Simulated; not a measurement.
# Decaying states in the gap of CdPbBr4, part 2 of 2

Aim: relax a made-up compound, CdPbBr4, and see how good a tunnel barrier it would be. It is built by putting Pb for part of the Cd in the CdBr2 structure of space group R-3m, with the volume rescaled by atomic radii. The parent structure comes from the Materials Project.

PBE DFT, plane waves, PAW files (the session's first sound run).

So far. Step 2 (Relaxing the new crystal): The largest force component on a free atom ends at 7.8e-4 eV/Å.

The structure was built from a prototype and need not be the compound's stable phase.

## (3) Band edges

The energy window and the wavevectors of the next steps follow from the band edges, so these are searched first, off the mesh as well.

input.yaml

```yaml
crystal:
  lattice:
    - [2.1215927234, 1.22490213, 14.3763053855]
    - [-2.1215927234, 1.22490213, 14.3763053855]
    - [0.0, -2.44980426, 14.3763053855]
  atoms:
    - { symbol: Cd, position: [0.0, 0.0, 0.0] }
    - { symbol: Pb, position: [0.5, 0.5, 0.5] }
    - { symbol: Br, position: [0.2085949903, 0.2085949903, 0.2085949903] }
    - { symbol: Br, position: [0.7914050097, 0.7914050097, 0.7914050097] }
    - { symbol: Br, position: [0.6323532217, 0.6323532217, 0.6323532217] }
    - { symbol: Br, position: [0.3676467783, 0.3676467783, 0.3676467783] }
kpoints:
  mp_grid: { grid: [8, 8, 8] }
  band_path: { path: [VBM, CBM], npoints: 30 }
scf:
  occupations: { method: fixed }
hamiltonian:
  xc: pbe
output:
  eigenvalues: true
  write_potential: true
  write_density: true
  volumetric_format: npy
  elf: true
```

Run with:

```
$ dft run input.yaml --threads 2 --pin off --max-ram 4096MiB --backend cpu --events-out ev --progress --plain --runs-dir out
```

Numbers of over 12 decimals in the logs are rounded to 6 here.

The log of the run:

```text
[...]
Crystal: 6 atoms, lattice volume = 224.162 Å³
Basis set: ecut = 420 eV, 4351 PW (Γ), FFT grids on a1−a2, a2, −a2+a3
Bands: 38, of which v1, the nominal top of the filled ones, is band 31 counted from 1 (30 counted from 0)
Symmetry: 12 space group operations
[...]
k-points: 65 of 512
[...]
SCF iter   1: F=—  HF=-31298.939722 eV  |F-HF|=—  |Δ(HF+E_count)|=         —  Δρ=7.14e-4  dr2=3.97e-3  ethr=1.77e-3  ⟨swp⟩=5.5  Hψ=8934  notcnv=0  defer=318
[...]
SCF iter   7: F=-31298.941692 eV  HF=-31298.941692 eV  |F-HF|=3.90e-9  |Δ(HF+E_count)|=   3.95e-7  Δρ=4.23e-6  dr2=7.71e-8  ethr=1.61e-10  ⟨swp⟩=12.5  Hψ=13919  notcnv=0
SCF 1 converged in 7 iterations: F = -31298.941692 eV  dr2 = 7.71e-8
[...]
NSCF: frozen V_eff on 32 k-points
[...]
SCF converged after 7 iterations
Free energy (F): -31298.941692 eV
[...]
Internal energy: -31298.941692 eV  (E = F + TS)
E sigma→0 (E₀):  -31298.941692 eV
Fermi energy:    2.258215 eV
[...]
--- Band table (eV; the first three rows and the last of 65) ---
  k-point 0: bands = [... 27 lower, 1.5485, 1.6449, 1.6449, 1.9298, 4.7859, 5.2386, 6.8228, 6.8228, ... 3 higher]
  k-point 1: bands = [... 27 lower, 1.4563, 1.5957, 1.6867, 2.1849, 5.1212, 5.6659, 6.4936, 6.9024, ... 3 higher]
  k-point 2: bands = [... 27 lower, 1.4089, 1.6333, 1.7087, 2.1639, 5.5859, 5.8323, 6.7224, 7.0234, ... 3 higher]
  k-point 64: bands = [... 27 lower, 1.4544, 1.6443, 1.6443, 2.0620, 4.7177, 5.3004, 6.8228, 6.8228, ... 3 higher]
```

Wall time 29 s (2 threads of Intel Xeon Platinum 8488C (Sapphire Rapids), shared host); peak memory 0.75 GiB; 56 s of CPU time.

Numbers from this step:

```yaml
free_energy: -31298.9417 eV
fermi_energy: 2.258 eV
gap_on_the_k_mesh: 2.460 eV
gap_on_path: 2.456 eV, by band count; negative where bands overlap
direct_gap_on_path: 2.656 eV
edge_places_on_path: 0, 1.443 1/A along the path
```

The electronic bands at the labelled points (eV, zero at the Fermi level (highest filled level under fixed occupations); v1 is the highest filled band, c1 the lowest empty one):

```tsv
point	v4	v3	v2	v1	c1	c2	c3	c4
VBM	-0.84	-0.67	-0.66	0.00	3.18	3.84	4.00	4.70
halfway	-0.96	-0.63	-0.57	-0.39	3.31	3.53	4.74	4.84
CBM	-0.80	-0.61	-0.61	-0.20	2.46	3.04	4.56	4.56
```

ELF in the ac plane of the cell as run, not the conventional one, at fractional y = 0.000, with atoms of Cd within 0.2 Å of it. It is the smooth field of the valence electrons, not physical close to the nuclei.

Ten even steps from '0' (0.00) to '9' (0.87), each cell a mean:
```
89742100000001357764100124442100000000125
36775310000000136788642001122100000000001
01356531100000003688987420000000000000000
00123454211100000157999874100000000000000
00001133321111100003689998631000000000000
00000011222112332100158999986310000000000
00000011111111244421003699999852000001110
21000001222111124554200147999997410001233
54310000123321112466642001589999863100135
67764200013454311135666410026899997410014
36888742000245653112467653100379999863101
03689987410013566531125676420014789997410
00247999974100256765211356653100147898752
31013689999730013567641113565420002467876
53100258999986200146665311134442100014566
44210013689999851002466542111233210000134
22211000147999997400024554211111211000001
00000000002589999862001234321111111000000
00000000000136899997410001222112221100000
00000000000001368999863000011111244321000
00000000000000014789987410000001124553210
00000000000011000147898752000000012467531
31000000000122221001467875310000000135886
85210000000013454310013566531000000012479
```
Columns run along a (14.6 Å), rows up along c (14.6 Å). Atoms in or near the plane, at fractional coordinates: Cd at (0.00, 0.00).

Valence density in the ac plane of the cell as run, not the conventional one, at fractional y = 0.000, with atoms of Cd within 0.2 Å of it. It is the smooth field of the valence electrons, not physical close to the nuclei.

Ten steps, logarithmic in the rise over the least value, from '0' (0 e/Å³) to '9' (22 e/Å³), each cell a mean:
```
99852000000000000100000000000000000000137
47987410000000000111100000000000000000001
02578742000000000011211100000000000000000
00024664210000000001122211000000000000000
00000234421000000000012332110000000000000
00000001222100000000001233321000000000000
00000000011110000000000012333210000000000
00000000000110000000000001233332100000000
00000000000000000011000000012333210000000
00000000000000000001110000000123322100000
01111000000000110000011000000001222210000
00111110000000011100001110000000012221000
00011222100000000111000011000000000111110
00000122321000000001100000100000000001110
00000012233210000000111000000000000000000
00000000123332100000000100000000000000000
00000000012333321000000000001110000000000
00000000000123332100000000001111100000000
00000000000001233321000000000112321000000
00000000000000112222100000000001345420000
00000000000000001122210000000000135665200
00000000000000000011111100000000002578752
41000000000000000000011100000000000147997
97310000000000000000000000000000000002689
```
Columns run along a (14.6 Å), rows up along c (14.6 Å). Atoms in or near the plane, at fractional coordinates: Cd at (0.00, 0.00).

Electrostatic potential energy in the ac plane of the cell as run, not the conventional one, at fractional y = 0.000, with atoms of Cd within 0.2 Å of it. With pseudopotentials it is smooth inside the atoms' cores, unlike the true potential.

Ten even steps from '0' (-21 eV) to '9' (9 eV), each cell a mean:
```
00025899999999999999999999999999999999740
30000378999999999988899999999999999999986
86200026899999999998888899999999999999999
99862001579999999999876788999999999999999
99998632247899999999987556888999999999999
99999987545789999999999741368889999999999
99999999877778899999999985103788999999999
99999999998888889999999999730157889999999
99999999999988889999999999986203688999999
99999999999999999999999999999863368899999
99889999999999999999999999999998656789999
99988889999999999999999999999999987778999
99988777899999999999999999999999999888899
99999875468999999999999999999999999999899
99999987522689999999999999999999999999999
99999998862026899999999998888899999999999
99999999887410379999999999888788999999999
99999999998873015899999999988766789999999
99999999999888632579999999999864346899999
99999999999998887557899999999987311368999
99999999999999998877789999999998741002589
89999999999999999988888999999999985100026
37899999999999999999988899999999998730000
01479999999999999999999999999999999985100
```
Columns run along a (14.6 Å; values clipped at the 3rd and 97th percentile), rows up along c (14.6 Å). Atoms in or near the plane, at fractional coordinates: Cd at (0.00, 0.00).

The searched edges give 2.46 eV, against 2.46 eV on the mesh.

## (4) Complex bands

This step: PBE DFT, plane waves, PAW files; complex bands by layer matching along the plane's normal.

The same crystal is laid in a cell whose first two vectors span the (001) plane (indices of the standard conventional cell, whose axes can be ordered otherwise than in the bulk input). At fixed energy and wavevector in the plane the solver finds all kz, real and complex. A few wavevectors are listed, (0, 0), (-0.1146, 0.1094) and (0.5, 0) in units of the plane's reciprocal vectors; the slowest state needn't be among them.

input.yaml

```yaml
crystal:
  lattice:
    - [4.243185447, 0.0, 0.0]
    - [2.121592723, 3.67470639, 0.0]
    - [2.121592723, 1.22490213, 14.376305386]
  atoms:
    - { symbol: Cd, position: [0.0, 0.0, 0.0] }
    - { symbol: Pb, position: [0.5, 0.5, 0.5] }
    - { symbol: Br, position: [0.7914050097, 0.7914050097, 0.6257849709] }
    - { symbol: Br, position: [0.2085949903, 0.2085949903, 0.3742150291] }
    - { symbol: Br, position: [0.3676467783, 0.3676467783, 0.8970596651] }
    - { symbol: Br, position: [0.6323532217, 0.6323532217, 0.1029403349] }
kpoints:
  mp_grid: { grid: [6, 6, 6] }
scf:
  occupations: { method: fixed }
hamiltonian:
  xc: pbe
output:
  eigenvalues: true
  transmission:
    leads: [[0, 0]]
    kpoints: [[0.0, 0.0], [-0.1146, 0.1094], [0.5, 0.0]]
    e_range: [-1.0, 3.46]
    de: 0.11
```

The log of the run:

```text
[...]
Crystal: 6 atoms, lattice volume = 224.162 Å³
Basis set: ecut = 420 eV, 4351 PW (Γ)
Bands: 38, of which v1, the nominal top of the filled ones, is band 31 counted from 1 (30 counted from 0)
Symmetry: 12 space group operations
[...]
k-points: 32 of 216
[...]
SCF iter   1: F=—  HF=-31298.939794 eV  |F-HF|=—  |Δ(HF+E_count)|=         —  Δρ=7.18e-4  dr2=4.10e-3  ethr=1.77e-3  ⟨swp⟩=5.4  Hψ=4404  notcnv=0  defer=158
[...]
SCF iter   7: F=-31298.941257 eV  HF=-31298.941257 eV  |F-HF|=4.63e-9  |Δ(HF+E_count)|=   4.44e-7  Δρ=4.34e-6  dr2=7.84e-8  ethr=1.61e-10  ⟨swp⟩=12.4  Hψ=6715  notcnv=0
SCF 1 converged in 7 iterations: F = -31298.941257 eV  dr2 = 7.84e-8
[...]
transmission: 24 of 72 steps passed
transmission: 48 of 72 steps passed
transmission: 72 of 72 steps passed
SCF converged after 7 iterations
Free energy (F): -31298.941257 eV
[...]
Internal energy: -31298.941257 eV  (E = F + TS)
E sigma→0 (E₀):  -31298.941257 eV
Fermi energy:    2.244787 eV
[...]
--- Band table (eV; the first three rows and the last of 32) ---
  k-point 0: bands = [... 27 lower, 1.5486, 1.6451, 1.6451, 1.9300, 4.7859, 5.2387, 6.8227, 6.8227, ... 3 higher]
  k-point 1: bands = [... 27 lower, 1.4938, 1.6449, 1.6449, 1.9711, 4.7675, 5.2556, 6.8227, 6.8227, ... 3 higher]
  k-point 2: bands = [... 27 lower, 1.4540, 1.6446, 1.6446, 2.0353, 4.7335, 5.2863, 6.8228, 6.8228, ... 3 higher]
  k-point 31: bands = [... 27 lower, 1.0434, 1.5898, 1.6117, 2.1088, 6.0357, 6.3822, 6.3941, 7.5245, ... 3 higher]
--- Transmission ---
  basis      : 139 plane waves across, 24 finite elements along
  points     : 3, as listed
  energies   : 41 from -1.000000 to 3.400000 eV about the Fermi level, 0.110000 eV apart; the leads are filled to 1.236500 eV, and channels, transmission and decay are at 1.200000 eV
  crystal 0  : Br4Cd1Pb1, at the sites [0, 0], period 14.3763 Å: whole cells are its period
    offset         : up to 0.0000 Å between an atom of the period and one for which it stands
    channels       : 0.000000e0 a spin
    conductance    : none, the energies end too early or step too widely for 300 K: set another output.transmission.e_range or a lower de, or, where they end at an eighth of basis.ecutwfc, a higher one
    slowest decay  : 0.3143 /Å at (0.0000, 0.0000)
```

The job ended after 34 s (2 threads; peak memory 0.65 GiB; 46 s of CPU time).

This step gave:

```
free energy                                               : -31298.9413 eV
Fermi energy                                              : 2.245 eV
gap on the k-mesh                                         : 2.473 eV
level to which the leads are filled                       : 1.236 eV from the Fermi level
decay constant at the filling level, zone centre          : 0.3143 Å⁻¹
decay constant at the filling level, slowest listed point : 0.3143 Å⁻¹
```

K parallel (0, 0); values up to 1.254 1/Å, a degenerate pair printed once or twice; energies at which all values exceed this have no row. Table of Im kz of the slowest decaying states by energy, zero at the highest filled level on the SCF mesh:

```tsv
energy (eV)	decay 1 (Å⁻¹)	decay 2 (Å⁻¹)	decay 3 (Å⁻¹)	decay 4 (Å⁻¹)
-1.00	0.0847	0.0928	-	-
-0.67	0.0445	0.364	-	-
-0.34	0.0483	0.638	-	-
-0.01	0.164	0.773	1.20	-
0.21	0.227	0.827	1.17	-
0.54	0.279	0.881	1.13	-
0.87	0.305	0.916	1.09	1.23
1.20	0.314	0.938	1.05	1.20
1.53	0.308	0.950	1.01	1.17
1.86	0.283	0.955	0.968	1.14
2.19	0.226	0.928	0.953	1.11
2.41	0.127	0.902	0.948	1.10
2.74	0.145	0.863	0.936	1.07
3.07	0.0691	0.823	0.916	1.04
3.40	0.257	0.782	0.888	1.02
```

K parallel (-0.1146, 0.1094); values up to 1.254 1/Å, a degenerate pair printed once or twice; energies at which all values exceed this have no row. The Im kz of the slowest decaying states by energy, zero at the highest filled level on the SCF mesh:

```tsv
energy (eV)	decay 1 (Å⁻¹)	decay 2 (Å⁻¹)	decay 3 (Å⁻¹)	decay 4 (Å⁻¹)
-1.00	0.233	0.367	-	-
-0.67	0.0669	0.251	0.303	-
-0.34	0.272	0.485	0.486	-
-0.01	0.207	0.538	0.548	1.25
0.21	0.453	0.527	0.557	1.22
0.54	0.535	0.543	0.637	1.18
0.87	0.521	0.617	0.684	1.14
1.20	0.507	0.671	0.716	1.10
1.53	0.496	0.706	0.740	1.05
1.86	0.480	0.731	0.760	1.000
2.19	0.455	0.749	0.779	0.941
2.41	0.433	0.759	0.797	0.893
2.74	0.382	0.768	0.815	0.821
3.07	0.272	0.770	0.785	0.787
3.40	0.283	0.745	0.747	0.762
```

K parallel (0.5, 0); values up to 1.254 1/Å, a degenerate pair printed once or twice; energies at which all values exceed this have no row. Im kz of the slowest decaying states against energy, zero at the highest filled level on the SCF mesh:

```tsv
energy (eV)	decay 1 (Å⁻¹)	decay 2 (Å⁻¹)	decay 3 (Å⁻¹)	decay 4 (Å⁻¹)
-1.00	0.146	0.297	0.308	-
-0.78	0.227	0.242	0.327	1.25
-0.56	0.0473	0.196	0.293	1.22
-0.34	0.202	0.350	0.437	1.20
-0.12	0.302	0.384	0.515	1.17
-0.01	0.332	0.396	0.541	1.16
0.10	0.356	0.406	0.562	1.14
0.32	0.394	0.421	0.596	1.12
0.54	0.422	0.430	0.621	1.09
0.76	0.435	0.443	0.640	1.06
0.98	0.437	0.460	0.654	1.04
1.20	0.434	0.473	0.664	1.01
1.42	0.428	0.482	0.672	0.988
1.64	0.419	0.489	0.676	0.962
1.86	0.406	0.493	0.678	0.936
2.08	0.388	0.495	0.678	0.910
2.30	0.365	0.496	0.676	0.883
2.52	0.333	0.494	0.672	0.856
2.74	0.289	0.491	0.667	0.829
2.96	0.220	0.485	0.659	0.801
3.18	0.478	0.649	0.773	-
3.40	0.0931	0.469	0.637	0.744
```

At the listed wavevectors the last open channel is at -0.23 eV and the next at +2.52 eV on the grid. At +1.20 eV, the grid energy nearest the filling level (the middle of the gap on the SCF mesh), the slowest state at the listed wavevectors decays with κ = 0.314 Å⁻¹, its amplitude falling by e over 3.2 Å. Through 1 nm of this crystal that state's transmission falls by exp(−2 × 0.314 Å⁻¹ × 10 Å) = 0.0019.

## (5) Decay over the two-dimensional zone

The listed points could miss the slowest state, so one energy near mid-gap is solved on a mesh of 10×10.

Edit input.yaml of step 4 so:

```diff
@@ -20,6 +20,2 @@
   eigenvalues: true
-  transmission:
-    leads: [[0, 0]]
-    kpoints: [[0.0, 0.0], [-0.1146, 0.1094], [0.5, 0.0]]
-    e_range: [-1.0, 3.46]
-    de: 0.11
+  transmission: { leads: [[0, 0]], kmesh: [10, 10], e_range: [1.23, 1.24], de: 0.05 }
```

The log of the run:

```text
[...]
Crystal: 6 atoms, lattice volume = 224.162 Å³
Basis set: ecut = 420 eV, 4351 PW (Γ)
Bands: 38, of which v1, the nominal top of the filled ones, is band 31 counted from 1 (30 counted from 0)
Symmetry: 12 space group operations
[...]
k-points: 32 of 216
[...]
SCF iter   1: F=—  HF=-31298.939794 eV  |F-HF|=—  |Δ(HF+E_count)|=         —  Δρ=7.18e-4  dr2=4.10e-3  ethr=1.77e-3  ⟨swp⟩=5.4  Hψ=4404  notcnv=0  defer=158
[...]
SCF iter   7: F=-31298.941257 eV  HF=-31298.941257 eV  |F-HF|=4.63e-9  |Δ(HF+E_count)|=   4.44e-7  Δρ=4.34e-6  dr2=7.84e-8  ethr=1.61e-10  ⟨swp⟩=12.4  Hψ=6715  notcnv=0
SCF 1 converged in 7 iterations: F = -31298.941257 eV  dr2 = 7.84e-8
[...]
transmission: 46 of 322 steps passed
transmission: 92 of 322 steps passed
[...]
transmission: 322 of 322 steps passed
SCF converged after 7 iterations
Free energy (F): -31298.941257 eV
[...]
Internal energy: -31298.941257 eV  (E = F + TS)
E sigma→0 (E₀):  -31298.941257 eV
Fermi energy:    2.244787 eV
[...]
--- Band table (eV; the first three rows and the last of 32) ---
  k-point 0: bands = [... 27 lower, 1.5486, 1.6451, 1.6451, 1.9300, 4.7859, 5.2387, 6.8227, 6.8227, ... 3 higher]
  k-point 1: bands = [... 27 lower, 1.4938, 1.6449, 1.6449, 1.9711, 4.7675, 5.2556, 6.8227, 6.8227, ... 3 higher]
  k-point 2: bands = [... 27 lower, 1.4540, 1.6446, 1.6446, 2.0353, 4.7335, 5.2863, 6.8228, 6.8228, ... 3 higher]
  k-point 31: bands = [... 27 lower, 1.0434, 1.5898, 1.6117, 2.1088, 6.0357, 6.3822, 6.3941, 7.5245, ... 3 higher]
--- Transmission ---
  basis      : 139 plane waves across, 23 finite elements along
  points     : 14, standing for a mesh of 10 x 10
  energies   : 1 from 1.230000 to 1.230000 eV about the Fermi level; the leads are filled to 1.236500 eV, and channels, transmission and decay are at 1.230000 eV
[...]
channels       : 0.000000e0 a spin
    conductance    : none, crystal 0 has no channel at the energies, or these end too early or step too widely for 300 K: set another output.transmission.e_range or a lower de, or, where they end at an eighth of basis.ecutwfc, a higher one
    slowest decay  : 0.3144 /Å at (0.0000, 0.0000)
```

It took 14 s on 2 threads; peak memory 0.69 GiB.

Numbers from this step:

```
least decay constant on the mesh : 0.3144 Å⁻¹
```

Slowest decay constant (1/Å; 0 where a channel is open) over k1 and k2. At 1.2300 eV from the Fermi level.

Values, 10 rows by 10 columns:
```
0.461 0.491 0.501 0.491 0.461 0.447 0.486 0.527 0.486 0.447
0.496 0.501 0.501 0.496 0.486 0.492 0.514 0.514 0.492 0.486
0.496 0.491 0.496 0.527 0.514 0.441 0.580 0.441 0.514 0.527
0.461 0.461 0.486 0.514 0.580 0.380 0.380 0.580 0.514 0.486
0.434 0.447 0.492 0.441 0.380 0.314 0.380 0.441 0.492 0.447
0.461 0.486 0.514 0.580 0.380 0.380 0.580 0.514 0.486 0.461
0.496 0.527 0.514 0.441 0.580 0.441 0.514 0.527 0.496 0.491
0.496 0.486 0.492 0.514 0.514 0.492 0.486 0.496 0.501 0.501
0.461 0.447 0.486 0.527 0.486 0.447 0.461 0.491 0.501 0.491
0.434 0.461 0.496 0.496 0.461 0.434 0.461 0.496 0.496 0.461
```
Columns: k1 (b1) from -0.5 to 0.4; rows upwards: k2 (b2) from -0.5 to 0.4.

The least value on the mesh is 0.314 Å⁻¹ at +1.23 eV. At that energy the listed points give about 0.314 Å⁻¹ by interpolation, so the mesh holds no clearly slower state.

## (6) Band edges at another level

This step: PBE DFT, plane waves, JTH PAW files.

The edges again with JTH files, at the same atoms.

input.yaml

```yaml
crystal:
  lattice:
    - [2.1215927234, 1.22490213, 14.3763053855]
    - [-2.1215927234, 1.22490213, 14.3763053855]
    - [0.0, -2.44980426, 14.3763053855]
  atoms:
    - { symbol: Cd, position: [0.0, 0.0, 0.0] }
    - { symbol: Pb, position: [0.5, 0.5, 0.5] }
    - { symbol: Br, position: [0.2085949903, 0.2085949903, 0.2085949903] }
    - { symbol: Br, position: [0.7914050097, 0.7914050097, 0.7914050097] }
    - { symbol: Br, position: [0.6323532217, 0.6323532217, 0.6323532217] }
    - { symbol: Br, position: [0.3676467783, 0.3676467783, 0.3676467783] }
kpoints:
  mp_grid: { grid: [8, 8, 8] }
  band_path: { path: [VBM, CBM], npoints: 30 }
scf:
  occupations: { method: fixed }
hamiltonian:
  xc: pbe
  pseudopotentials: { kind: paw, source: jth }
output:
  eigenvalues: true
```

The log of the run:

```text
Error: no pseudopotential record for Cd at <dir> Nothing was run.
  By this build's list the table `kind: paw`, `source: jth` of `hamiltonian.pseudopotentials` has no Cd in this build's library.
Fix: take Cd from another table that serves this run, or name a record of your own for Cd alone.
  `kind`, and `accuracy` or `source` (`level` with this project's own files alone, `core` of norm-conserving files with no table named), under `hamiltonian.pseudopotentials` apply to every element of the deck. For PBE this build's library has files of Cd, which may not all serve this run, under
    kind: paw      source: dft, or accuracy: standard or stringent (the limits of `source: dft`: that key's Limitations)
    kind: nc       source: dft or spms, or accuracy: standard or stringent
  To change Cd alone, name a record of the deck's `kind` under `hamiltonian.pseudopotentials.paw`, as `Cd: <path>` (`python -m dft.pseudopotential add <file.upf> <file.paw>` makes one from a UPF file).
  `python` is the interpreter of the environment that holds the engine's wheel, or a checkout's `.venv/bin/python`.
```

The job ended after 0.04 s (2 threads; peak memory 0.091 GiB).

The input was rejected at the start.

The program's message: “Error: no pseudopotential record for Cd at <dir> Nothing was run.”

## (7) Results

- band gap: 2.46 eV
- least decay constant at mid-gap, normal to (001): 0.314 Å⁻¹
- least decay constant on a mesh, normal to (001): 0.314 Å⁻¹

What this shows: With PBE, the slowest decay at the wavevectors tried is κ = 0.314 Å⁻¹, normal to (001). Through such a film the transmission near mid-gap falls as exp(−2κd), a factor of ten every 3.7 Å. A free electron under a barrier of half the gap would need a mass of 0.31 mₑ to decay at this rate. The compound is made up by substitution; its stability against other phases and against distortions of the cell's symmetry was not tested. A semilocal functional narrows gaps, while spin-orbit coupling, left out here, narrows them in compounds of heavy elements, so the error in κ can go either way.

[Logs are printed without paths, hosts, clocks, repeated set-up lines and the standing remarks that a program may print on its own settings, such as how far it seeks lower states.]

[Hosts, paths, dates, database ids (printed as entryN), source tags and the programs' standing remarks are cut or masked in the printed files.]

[New means built here by substitution; the compound itself may be known and measured.]
